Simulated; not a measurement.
Computed results, one entry a study.

```xyz
5
Lattice="5.069 0.000 0.000 0.000 5.069 0.000 0.000 0.000 5.069" Properties=species:S:1:pos:R:3 pbc="T T T" subject="MgPbS3 (model cell, started as cubic perovskite with Pb in the octahedra): phonons and vibrational spectra" method="DFT PBEsol, scalar-relativistic, plane waves, PAW; PAW set soft_1" program="unnamed code" settings_of_one_run="cutoff 420 eV, 8×8×8 k-mesh, 2×2×2 q-mesh, Methfessel-Paxton occupations, smearing width 0.2 eV, PAW set soft 1" cost="4 runs, 2.8 min in all on 8 threads of Arm Neoverse V1, shared host (the runs of this entry)" notes="The structure was built from a prototype and need not be the compound’s stable phase. The program’s warnings: vibrations at or below zero. With no gap, or one that is small against the smearing, the frequencies hang on the k mesh and the smearing, most of all near Kohn anomalies. Spin-orbit coupling is left out, which can matter for the heavy elements here. The PAW files were made for PBE and serve the other functionals too. The starting cell was built on a prototype and not taken from a measurement, so the phase need not exist. These are harmonic frequencies at zero temperature: anharmonic shifts, linewidths and thermal expansion are left out." space_group_after_relaxation_within_0p01_a="Pm-3m" volume_per_atom="26.1 Å³" electronic_character="no gap on this mesh" highest_optical_mode_at_the_zone_centre_no_lo_to_term="358 cm⁻¹" lowest_optical_zone_centre_mode="-199 cm⁻¹" lowest_mode_on_the_q_mesh_acoustic_modes_at_gamma_apart="-204 cm⁻¹" highest_frequency_on_the_path_or_at_a_solved_wavevector="374 cm⁻¹" imaginary_modes_on_the_2x2x2_q_mesh="yes"
Mg    0.000    0.000    0.000
Pb    2.535    2.535    2.535
S     2.535    2.535    0.000
S     2.535    0.000    2.535
S     0.000    2.535    2.535
```

[Logs are printed without paths, hosts, clocks, repeated set-up lines and the standing remarks that a program may print on its own settings, such as how far it seeks lower states.]

[Hosts, paths, dates, database ids (printed as entryN), source tags and the programs' standing remarks are cut or masked in the printed files.]
